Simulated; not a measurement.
# BiOBr (P4/nmm): the gap under strain at three levels, part 3 of 4

Does the cheap functional get the change of gap under strain right for BiOBr (P4/nmm)?

A semilocal functional, HSE06 and G0W0, plane waves, PAW. Known limits of the many-body steps: not at the basis limit; no spin-orbit coupling; coarse k mesh.

So far. Step 12 (Hydrostatic +2.0 %: G0W0): The gap on the mesh goes from 2.48 eV to 3.20 eV, a correction of +0.72 eV. Between the two edge states, bare exchange in place of the xc potential would open the gap by 6.62 eV, and correlation takes back 5.90 eV. The start differs from the 2.43 eV found before because this mesh misses an edge. Step 13 (Hydrostatic +2.0 %: HSE06): The gap stands +0.51 eV against r2SCAN.

The database entry behind the starting cell differs from later determinations by our own check (0.1 to 0.3 % short, probably kX units), so it need not match the best structure at ambient conditions.

## (14) Uniaxial along z -2.0 %: relaxing the ions

This step: DFT, r2SCAN, plane waves, PAW.

The cell differs from the one that the last finished run ended in (a 3.994 → 3.916 Å, b 3.994 → 3.916 Å, c 8.239 → 7.915 Å).

input.yaml reads:

```yaml
crystal:
  lattice:
    - [3.916, 0.0, 0.0]
    - [0.0, 3.916, 0.0]
    - [0.0, 0.0, 7.91546]
  atoms:
    - { symbol: Bi, position: [0.0, 0.5, 0.1540396362] }
    - { symbol: Bi, position: [0.5, 0.0, 0.8459603638] }
    - { symbol: Br, position: [0.0, 0.5, 0.6552617623] }
    - { symbol: Br, position: [0.5, 0.0, 0.3447382377] }
    - { symbol: O, position: [0.0, 0.0, 0.0] }
    - { symbol: O, position: [0.5, 0.5, 0.0] }
kpoints:
  mp_grid: { grid: [6, 6, 4] }
hamiltonian:
  xc: r2scan
scf:
  occupations: { method: fermi_dirac, width: 0.02 }
relax:
  f_tol: 0.01
output:
  write_density: true
  write_potential: true
  elf: true
  volumetric_format: npy
```

Command:

```
$ dft run input.yaml --threads 3 --pin off --max-ram 92160MiB --backend cuda --events-out ev --progress --plain --runs-dir out --devices 1 --max-vram 13GiB
```

Numbers of over 12 decimals in the logs are rounded to 6 here.

The log of the run:

```text
GPUs: using 1 of 1 available (devices: 1).
[...]
GPU FFT provider: cuFFT
GPU libraries: cuBLAS 13.8.2, cuFFT 12.4.0, cuSOLVER 12.3.4
Crystal: 6 atoms, lattice volume = 121.384 Å³
Basis set: ecut = 500 eV, 3045 PW (Γ), exchange–correlation on 120×120×240 points (64 copies of the dense FFT grid, shifted against one another)
Bands: 34, of which v1, the nominal top of the filled ones, is band 28 counted from 1 (27 counted from 0)
[...]
--- Relaxed structure (4 steps of the walk, 4 accepted, 0 SCFs on fresh bases) ---
  F+E_penalty+E_count = -31547.18268479 eV   max|allowed force component| = 8.479e-3 eV/Å
  atoms:
    - { symbol: Bi, position: [0, 0.500000, 0.156817] }
    - { symbol: Bi, position: [0.500000, 0, 0.843183] }
    - { symbol: Br, position: [0, 0.500000, 0.651616] }
    - { symbol: Br, position: [0.500000, 0, 0.348384] }
    - { symbol: O, position: [0, 0, 1.8263030785921975e-19] }
    - { symbol: O, position: [0.500000, 0.500000, 1.826303078592197e-19] }
[key lines of the parts left out:]
SCF converged after 2 iterations
Free energy (F): -31547.182685 eV
Fermi energy:    8.908739 eV
```

Elapsed: 9.1 s, on 1 × NVIDIA H100 80GB HBM3 (shared by 6 runs) with 3 threads of AMD EPYC 7R13 (Zen 3), shared host; peak memory 1.1 GiB; 9 s of CPU time.

Relaxation path:

```csv
step,energy less that of the first step (eV),largest force component (eV/Å)
1,0.0000,0.3473
2,-0.0027,0.3665
3,-0.0106,0.0295
4,-0.0107,0.0085
```

Forces are held to the 16 operations that the run works with; a distortion that breaks them can't arise in this run.

The atoms that moved most (Å):

```csv
atom,dx,dy,dz,length
Br3,0.000,0.000,-0.029,0.029
Br4,0.000,0.000,0.029,0.029
Bi2,0.000,0.000,-0.022,0.022
Bi1,0.000,0.000,0.022,0.022
```

Final coordinates:

```xyz
6
Lattice="3.9160 0.0000 0.0000 0.0000 3.9160 0.0000 0.0000 0.0000 7.9155" Properties=species:S:1:pos:R:3 pbc="T T T"
Bi    0.0000    1.9580    1.2413
Bi    1.9580    0.0000    6.6742
Br    0.0000    1.9580    5.1578
Br    1.9580    0.0000    2.7576
O     0.0000    0.0000    0.0000
O     1.9580    1.9580    0.0000
```

## (15) Uniaxial along z -2.0 %: r2SCAN

input.yaml reads:

```yaml
crystal:
  lattice:
    - [3.916, 0.0, 0.0]
    - [0.0, 3.916, 0.0]
    - [0.0, 0.0, 7.91546]
  atoms:
    - { symbol: Bi, position: [0.0, 0.5, 0.156816548] }
    - { symbol: Bi, position: [0.5, 0.0, 0.843183452] }
    - { symbol: Br, position: [0.0, 0.5, 0.6516161722] }
    - { symbol: Br, position: [0.5, 0.0, 0.3483838278] }
    - { symbol: O, position: [0.0, 0.0, 0.0] }
    - { symbol: O, position: [0.5, 0.5, 0.0] }
kpoints:
  mp_grid: { grid: [6, 6, 4] }
  band_path:
    path:
      - [0.0, 0.0, 0.0]
      - [0.0, 0.5, 0.0]
      - [0.5, 0.5, 0.0]
      - [0.0, 0.0, 0.5]
      - [0.0, 0.5, 0.5]
      - [0.5, 0.5, 0.5]
      - [0.0, 0.4, 0.5]
    npoints: 1
hamiltonian:
  xc: r2scan
scf:
  occupations: { method: fermi_dirac, width: 0.02 }
  n_extra_bands: 6
output:
  eigenvalues: true
  forces: true
  stress: true
```

The log of the run:

```text
[...]
GPUs: using 1 of 1 available (devices: 1).
[...]
GPU FFT provider: cuFFT
GPU libraries: cuBLAS 13.8.2, cuFFT 12.4.0, cuSOLVER 12.3.4
Crystal: 6 atoms, lattice volume = 121.384 Å³
Basis set: ecut = 500 eV, 3045 PW (Γ), exchange–correlation on 120×120×240 points (64 copies of the dense FFT grid, shifted against one another)
[...]
k-point 0: bands = [... 24 lower, 6.4613, 6.7186, 6.7186, 6.9179, 10.4945, 11.3935, 13.1305, 13.1305, ... 2 higher]
  k-point 1: bands = [... 24 lower, 6.5753, 6.9093, 6.9093, 7.1825, 10.3171, 11.0481, 13.0429, 13.0429, ... 2 higher]
  k-point 2: bands = [... 24 lower, 6.6941, 7.0408, 7.0408, 7.4387, 10.1734, 10.6671, 12.9583, 12.9583, ... 2 higher]
  k-point 29: bands = [... 24 lower, 6.3482, 6.3482, 6.4944, 6.4944, 12.2409, 12.2409, 13.5240, 13.5240, ... 2 higher]
[key lines of the parts left out:]
SCF converged after 7 iterations
Free energy (F): -31547.182685 eV
Fermi energy:    8.908754 eV
P = ⅓ Tr σ = 2.3797 GPa (23.797 kbar)
```

Wall time 10 s (1 × NVIDIA H100 80GB HBM3 (shared by 6 runs) with 3 threads); peak memory 1 GiB; 3.9 s of CPU time.

Numbers from this step:

| Property | Result |
| --- | --- |
| pressure | 2.380 GPa |
| gap | 2.505 eV |
| valence top at | k = (0.000, 0.400, 0.500) |
| conduction bottom at | Z |
| least direct gap | 2.735 eV |

The gap is indirect, with the least direct gap 0.23 eV higher.

## (16) Uniaxial along z -2.0 %: G0W0

This step: G0W0 on r2SCAN, plane waves, PAW.

input.yaml, the sections that differ from step 15:

```yaml
kpoints:
  mp_grid: { grid: [4, 4, 2] }
scf:
  occupations: { method: fixed }
gw:
  n_empty_bands: 465
  ecut_chi: 140
  qp_bands: [v2, c2]
  qp_kpoints: band_edges
  screening: { model: contour_deformation }
# crystal, hamiltonian: as in step 15
# output: removed
```

The log of the run:

```text
GPUs: using 1 of 1 available (devices: 1).
[...]
GPU FFT provider: cuFFT
GPU libraries: cuBLAS 13.8.2, cuFFT 12.4.0, cuSOLVER 12.3.4
Crystal: 6 atoms, lattice volume = 121.384 Å³
Basis set: ecut = 500 eV, 3045 PW (Γ), exchange–correlation on 120×120×240 points (64 copies of the dense FFT grid, shifted against one another)
Bands: 34, of which v1, the nominal top of the filled ones, is band 28 counted from 1 (27 counted from 0)
[...]
1    30     10.6659    -9.3443    -3.8014   -13.3164  0.8220    10.8368    10.8365  root
[...]
10    27      6.7674   -20.1659     2.6742   -16.8252  0.7656     6.0935     6.1009  root
    10    28      6.7674   -20.1659     2.6742   -16.8252  0.7656     6.0935     6.1009  root
    10    29     11.5150   -10.1796    -3.6640   -14.1042  0.8151    11.7761    11.7755  root
    10    30     11.5150   -10.1796    -3.6640   -14.1042  0.8151    11.7761    11.7755  root
[key lines of the parts left out:]
SCF converged after 7 iterations
Free energy (F): -31547.175352 eV
Fermi energy:    7.552023 eV
```

Elapsed: 21 s, on 1 × NVIDIA H100 80GB HBM3 (shared by 6 runs) with 3 threads; peak memory 1.9 GiB; 26 s of CPU time.

This step gave:

```yaml
bands_summed: 493
rpa_eps_infinity_on_this_mesh_eigenvalues: 4.788, 6.273, 6.273
plane_waves_in_the_screening_matrix: 483
g0w0_gap_on_the_mesh: 3.303 eV
k_of_the_valence_top: 0, -0.5, -0.5
k_of_the_conduction_bottom: 0, 0, -0.5
starting_gap_on_the_mesh: 2.620 eV
least_direct_g0w0_gap_on_the_computed_points: 3.618 eV
```

The gap on the mesh goes from 2.62 eV to 3.30 eV, a correction of +0.68 eV. Between the two edge states, bare exchange in place of the xc potential would open the gap by 6.51 eV, and correlation takes back 5.83 eV. The start differs from the 2.50 eV found before because this mesh misses an edge.

## (17) Uniaxial along z -2.0 %: HSE06

This step: DFT, HSE06, plane waves, PAW.

input.yaml: that of step 16 with these lines changed.

```diff
@@ -14,11 +14,18 @@
   mp_grid: { grid: [4, 4, 2] }
+  band_path:
+    path:
+      - [0.0, 0.0, 0.0]
+      - [0.0, 0.5, 0.0]
+      - [0.5, 0.5, 0.0]
+      - [0.0, 0.0, 0.5]
+      - [0.0, 0.5, 0.5]
+      - [0.5, 0.5, 0.5]
+      - [0.0, 0.4, 0.5]
+    npoints: 1
 hamiltonian:
-  xc: r2scan
+  xc: hse06
 scf:
   occupations: { method: fixed }
-gw:
-  n_empty_bands: 465
-  ecut_chi: 140
-  qp_bands: [v2, c2]
-  qp_kpoints: band_edges
-  screening: { model: contour_deformation }
+  n_extra_bands: 6
+output:
+  eigenvalues: true
```

The log of the run:

```text
[...]
GPUs: using 1 of 1 available (devices: 1).
[...]
GPU FFT provider: cuFFT
GPU libraries: cuBLAS 13.8.2, cuFFT 12.4.0, cuSOLVER 12.3.4
Crystal: 6 atoms, lattice volume = 121.384 Å³
Basis set: ecut = 420 eV, 2403 PW (Γ)
Bands: 34, of which v1, the nominal top of the filled ones, is band 28 counted from 1 (27 counted from 0)
Symmetry: 16 space group operations
[...]
k-points: 12 of 32
[...]
Fermi energy:    7.156065 eV
[...]
--- Band table (eV; the first three rows and the last of 12) ---
  k-point 0: bands = [... 24 lower, 5.8983, 6.2565, 6.2565, 6.4862, 10.6174, 11.5549, 13.3416, 13.3416, ... 2 higher]
  k-point 1: bands = [... 24 lower, 6.1402, 6.5960, 6.5960, 7.0342, 10.2820, 10.7704, 13.1594, 13.1594, ... 2 higher]
  k-point 2: bands = [... 24 lower, 6.4122, 6.6537, 6.7464, 7.0660, 12.2134, 12.5313, 12.5868, 13.0133, ... 2 higher]
  k-point 11: bands = [... 24 lower, 5.8320, 5.8320, 5.8376, 5.8376, 12.4004, 12.4004, 13.8038, 13.8038, ... 2 higher]
[key lines of the parts left out:]
Free energy (F): -31506.413688 eV
```

Wall time 15 s (1 × NVIDIA H100 80GB HBM3 (shared by 6 runs) with 3 threads); peak memory 1.3 GiB; 23 s of CPU time.

Numbers from this step:

| Property | Result |
| --- | --- |
| gap | 2.986 eV |
| valence top at | k = (0.000, 0.400, 0.500) |
| conduction bottom at | Z |
| least direct gap | 3.248 eV |

The gap stands +0.48 eV against r2SCAN.

## (18) Biaxial in xy +2.0 %: relaxing the ions

This step: DFT, r2SCAN, plane waves, PAW.

The cell differs from the one that the last finished run ended in (a 3.916 → 3.994 Å, b 3.916 → 3.994 Å, c 7.915 → 8.077 Å).

input.yaml reads:

```yaml
crystal:
  lattice:
    - [3.99432, 0.0, 0.0]
    - [0.0, 3.99432, 0.0]
    - [0.0, 0.0, 8.077]
  atoms:
    - { symbol: Bi, position: [0.0, 0.5, 0.1540396362] }
    - { symbol: Bi, position: [0.5, 0.0, 0.8459603638] }
    - { symbol: Br, position: [0.0, 0.5, 0.6552617623] }
    - { symbol: Br, position: [0.5, 0.0, 0.3447382377] }
    - { symbol: O, position: [0.0, 0.0, 0.0] }
    - { symbol: O, position: [0.5, 0.5, 0.0] }
kpoints:
  mp_grid: { grid: [6, 6, 4] }
hamiltonian:
  xc: r2scan
scf:
  occupations: { method: fermi_dirac, width: 0.02 }
relax:
  f_tol: 0.01
```

The log of the run:

```text
GPUs: using 1 of 1 available (devices: 1).
[...]
GPU FFT provider: cuFFT
GPU libraries: cuBLAS 13.8.2, cuFFT 12.4.0, cuSOLVER 12.3.4
Crystal: 6 atoms, lattice volume = 128.865 Å³
Basis set: ecut = 500 eV, 3301 PW (Γ), exchange–correlation on 120×120×240 points (64 copies of the dense FFT grid, shifted against one another)
Bands: 34, of which v1, the nominal top of the filled ones, is band 28 counted from 1 (27 counted from 0)
[...]
max |Σ_I F_I| component: 0.00e0 eV/Å
--- Relaxed structure (4 steps of the walk, 4 accepted, 0 SCFs on fresh bases) ---
  F+E_penalty+E_count = -31547.20714594 eV   max|allowed force component| = 7.854e-3 eV/Å
  atoms:
    - { symbol: Bi, position: [0, 0.500000, 0.150846] }
    - { symbol: Bi, position: [0.500000, 0, 0.849154] }
    - { symbol: Br, position: [0, 0.500000, 0.660086] }
    - { symbol: Br, position: [0.500000, 0, 0.339914] }
    - { symbol: O, position: [0, 0, 0.0] }
    - { symbol: O, position: [0.500000, 0.500000, 0.0] }
[key lines of the parts left out:]
SCF converged after 2 iterations
Free energy (F): -31547.207146 eV
Fermi energy:    7.873174 eV
```

Wall time 10 s (1 × NVIDIA H100 80GB HBM3 (shared by 6 runs) with 3 threads); peak memory 0.98 GiB; 9.6 s of CPU time.

Relaxation path:

```csv
step,energy less that of the first step (eV),largest force component (eV/Å)
1,0.0000,0.3451
2,-0.0030,0.4222
3,-0.0134,0.0288
4,-0.0136,0.0079
```

Forces are held to the 16 operations that the run works with; a distortion that breaks them can't arise in this run.

The atoms that moved most (Å):

```csv
atom,dx,dy,dz,length
Br4,0.000,0.000,-0.039,0.039
Br3,0.000,0.000,0.039,0.039
Bi1,0.000,0.000,-0.026,0.026
Bi2,0.000,0.000,0.026,0.026
```

The relaxed structure:

```cif
data_structure
_symmetry_space_group_name_H-M 'P 1'
_symmetry_Int_Tables_number 1
_cell_length_a 3.9943
_cell_length_b 3.9943
_cell_length_c 8.0770
_cell_angle_alpha 90.000
_cell_angle_beta 90.000
_cell_angle_gamma 90.000
_cell_volume 128.87
loop_
_atom_site_label
_atom_site_type_symbol
_atom_site_fract_x
_atom_site_fract_y
_atom_site_fract_z
_atom_site_occupancy
Bi1 Bi 0.00000 0.50000 0.15085 1
Bi2 Bi 0.50000 0.00000 0.84915 1
Br3 Br 0.00000 0.50000 0.66009 1
Br4 Br 0.50000 0.00000 0.33991 1
O5 O 0.00000 0.00000 0.00000 1
O6 O 0.50000 0.50000 0.00000 1
```

## (19) Biaxial in xy +2.0 %: r2SCAN

input.yaml reads:

```yaml
crystal:
  lattice:
    - [3.99432, 0.0, 0.0]
    - [0.0, 3.99432, 0.0]
    - [0.0, 0.0, 8.077]
  atoms:
    - { symbol: Bi, position: [0.0, 0.5, 0.1508463756] }
    - { symbol: Bi, position: [0.5, 0.0, 0.8491536244] }
    - { symbol: Br, position: [0.0, 0.5, 0.6600863411] }
    - { symbol: Br, position: [0.5, 0.0, 0.3399136589] }
    - { symbol: O, position: [0.0, 0.0, 0.0] }
    - { symbol: O, position: [0.5, 0.5, 0.0] }
kpoints:
  mp_grid: { grid: [6, 6, 4] }
  band_path:
    path:
      - [0.0, 0.0, 0.0]
      - [0.0, 0.5, 0.0]
      - [0.5, 0.5, 0.0]
      - [0.0, 0.0, 0.5]
      - [0.0, 0.5, 0.5]
      - [0.5, 0.5, 0.5]
      - [0.0, 0.4, 0.5]
    npoints: 1
hamiltonian:
  xc: r2scan
scf:
  occupations: { method: fermi_dirac, width: 0.02 }
  n_extra_bands: 6
output:
  eigenvalues: true
  forces: true
  stress: true
  write_density: true
  write_potential: true
  elf: true
  volumetric_format: npy
```

The log of the run:

```text
[...]
GPUs: using 1 of 1 available (devices: 1).
[...]
GPU FFT provider: cuFFT
GPU libraries: cuBLAS 13.8.2, cuFFT 12.4.0, cuSOLVER 12.3.4
Crystal: 6 atoms, lattice volume = 128.865 Å³
Basis set: ecut = 500 eV, 3301 PW (Γ), exchange–correlation on 120×120×240 points (64 copies of the dense FFT grid, shifted against one another)
[...]
k-point 0: bands = [... 24 lower, 5.7301, 5.8886, 5.8886, 6.0758, 9.3191, 10.2201, 12.1167, 12.1167, ... 2 higher]
  k-point 1: bands = [... 24 lower, 5.7916, 6.0904, 6.0904, 6.3001, 9.1857, 9.8941, 12.0530, 12.0530, ... 2 higher]
  k-point 2: bands = [... 24 lower, 5.9080, 6.2075, 6.2075, 6.5454, 9.0747, 9.5406, 11.9908, 11.9908, ... 2 higher]
  k-point 29: bands = [... 24 lower, 5.5332, 5.5332, 5.7086, 5.7086, 11.1679, 11.1679, 12.3700, 12.3700, ... 2 higher]
[key lines of the parts left out:]
SCF converged after 7 iterations
Free energy (F): -31547.207146 eV
Fermi energy:    7.873186 eV
P = ⅓ Tr σ = -1.1173 GPa (-11.173 kbar)
```

Elapsed: 5.5 s, on 1 × NVIDIA H100 80GB HBM3 (shared by 6 runs) with 3 threads; peak memory 1.1 GiB.

Numbers from this step:

* pressure: -1.117 GPa
* gap: 2.398 eV
* valence top at: k = (0.000, 0.400, 0.500)
* conduction bottom at: Z
* least direct gap: 2.529 eV

The gap is indirect, with the least direct gap 0.13 eV higher.

## (20) Biaxial in xy +2.0 %: G0W0

This step: G0W0 on r2SCAN, plane waves, PAW.

input.yaml, the sections that differ from step 19:

```yaml
kpoints:
  mp_grid: { grid: [4, 4, 2] }
scf:
  occupations: { method: fixed }
gw:
  n_empty_bands: 465
  ecut_chi: 140
  qp_bands: [v2, c2]
  qp_kpoints: band_edges
  screening: { model: contour_deformation }
# crystal, hamiltonian: as in step 19
# output: removed
```

The log of the run:

```text
GPUs: using 1 of 1 available (devices: 1).
[...]
GPU FFT provider: cuFFT
GPU libraries: cuBLAS 13.8.2, cuFFT 12.4.0, cuSOLVER 12.3.4
Crystal: 6 atoms, lattice volume = 128.865 Å³
Basis set: ecut = 500 eV, 3301 PW (Γ), exchange–correlation on 120×120×240 points (64 copies of the dense FFT grid, shifted against one another)
Bands: 34, of which v1, the nominal top of the filled ones, is band 28 counted from 1 (27 counted from 0)
[...]
1    30      9.5393    -9.0754    -3.7193   -12.9702  0.8185     9.7152     9.7149  root
[...]
10    27      6.0200   -19.9853     2.6888   -16.6194  0.7587     5.3342     5.3429  root
    10    28      6.0200   -19.9853     2.6888   -16.6194  0.7587     5.3342     5.3429  root
    10    29     10.6273   -10.2698    -3.6305   -14.1858  0.8104    10.9137    10.9129  root
    10    30     10.6273   -10.2698    -3.6305   -14.1858  0.8104    10.9137    10.9129  root
[key lines of the parts left out:]
SCF converged after 7 iterations
Free energy (F): -31547.198821 eV
Fermi energy:    6.633822 eV
```

It took 32 s on 1 × NVIDIA H100 80GB HBM3 (shared by 6 runs) with 3 threads; peak memory 2 GiB.

This step gave:

* bands summed: 493
* RPA ε∞ on this mesh (eigenvalues): 4.450, 6.210, 6.210
* plane waves in the screening matrix: 483
* G0W0 gap on the mesh: 3.142 eV
* k of the valence top: 0, -0.5, -0.5
* k of the conduction bottom: 0, 0, -0.5
* starting gap on the mesh: 2.440 eV
* least direct G0W0 gap on the computed points: 3.442 eV

The gap on the mesh goes from 2.44 eV to 3.14 eV, a correction of +0.70 eV. Between the two edge states, bare exchange in place of the xc potential would open the gap by 6.60 eV, and correlation takes back 5.90 eV. The start differs from the 2.40 eV found before because this mesh misses an edge.

## (21) Biaxial in xy +2.0 %: HSE06

This step: DFT, HSE06, plane waves, PAW.

input.yaml: that of step 20 with these lines changed.

```diff
@@ -14,11 +14,22 @@
   mp_grid: { grid: [4, 4, 2] }
+  band_path:
+    path:
+      - [0.0, 0.0, 0.0]
+      - [0.0, 0.5, 0.0]
+      - [0.5, 0.5, 0.0]
+      - [0.0, 0.0, 0.5]
+      - [0.0, 0.5, 0.5]
+      - [0.5, 0.5, 0.5]
+      - [0.0, 0.4, 0.5]
+    npoints: 1
 hamiltonian:
-  xc: r2scan
+  xc: hse06
 scf:
   occupations: { method: fixed }
-gw:
-  n_empty_bands: 465
-  ecut_chi: 140
-  qp_bands: [v2, c2]
-  qp_kpoints: band_edges
-  screening: { model: contour_deformation }
+  n_extra_bands: 6
+output:
+  eigenvalues: true
+  write_density: true
+  write_potential: true
+  elf: true
+  volumetric_format: npy
```

The log of the run:

```text
[...]
GPUs: using 1 of 1 available (devices: 1).
[...]
GPU FFT provider: cuFFT
GPU libraries: cuBLAS 13.8.2, cuFFT 12.4.0, cuSOLVER 12.3.4
Crystal: 6 atoms, lattice volume = 128.865 Å³
Basis set: ecut = 420 eV, 2499 PW (Γ)
Bands: 34, of which v1, the nominal top of the filled ones, is band 28 counted from 1 (27 counted from 0)
Symmetry: 16 space group operations
[...]
k-points: 12 of 32
[...]
Fermi energy:    6.235663 eV
[...]
--- Band table (eV; the first three rows and the last of 12) ---
  k-point 0: bands = [... 24 lower, 5.2595, 5.4353, 5.4353, 5.6122, 9.4482, 10.3848, 12.3336, 12.3336, ... 2 higher]
  k-point 1: bands = [... 24 lower, 5.3511, 5.7690, 5.7690, 6.1316, 9.1963, 9.6552, 12.1998, 12.1998, ... 2 higher]
  k-point 2: bands = [... 24 lower, 5.5964, 5.6680, 5.9589, 6.1247, 11.0636, 11.3838, 11.5361, 12.0505, ... 2 higher]
  k-point 11: bands = [... 24 lower, 4.8893, 4.8893, 5.2143, 5.2143, 11.3293, 11.3293, 12.6644, 12.6644, ... 2 higher]
[key lines of the parts left out:]
Free energy (F): -31506.424152 eV
```

The job ended after 19 s (1 × NVIDIA H100 80GB HBM3 (shared by 6 runs) with 3 threads; peak memory 1.3 GiB; 31 s of CPU time).

Numbers from this step:

```yaml
gap: 2.899 eV
valence_top_at: k = (0.000, 0.400, 0.500)
conduction_bottom_at: Z
least_direct_gap: 3.065 eV
```

The gap stands +0.50 eV against r2SCAN.

(Part 3 of 4 ends here.)

[Paths, hosts, dates, memory and timing lines, banners, echoed tables and standing remarks are left out of the program output.]

[Logs are printed without paths, hosts, clocks, repeated set-up lines and the standing remarks that a program may print on its own settings, such as how far it seeks lower states.]

[Runs of the session that timed out or met a known fault of the program may be left out.]

[Cells called generated may have been cut or substituted from an entry of the Crystallography Open Database or the Materials Project.]

[Hosts, paths, dates, database ids (printed as entryN), source tags and the programs' standing remarks are cut or masked in the printed files.]
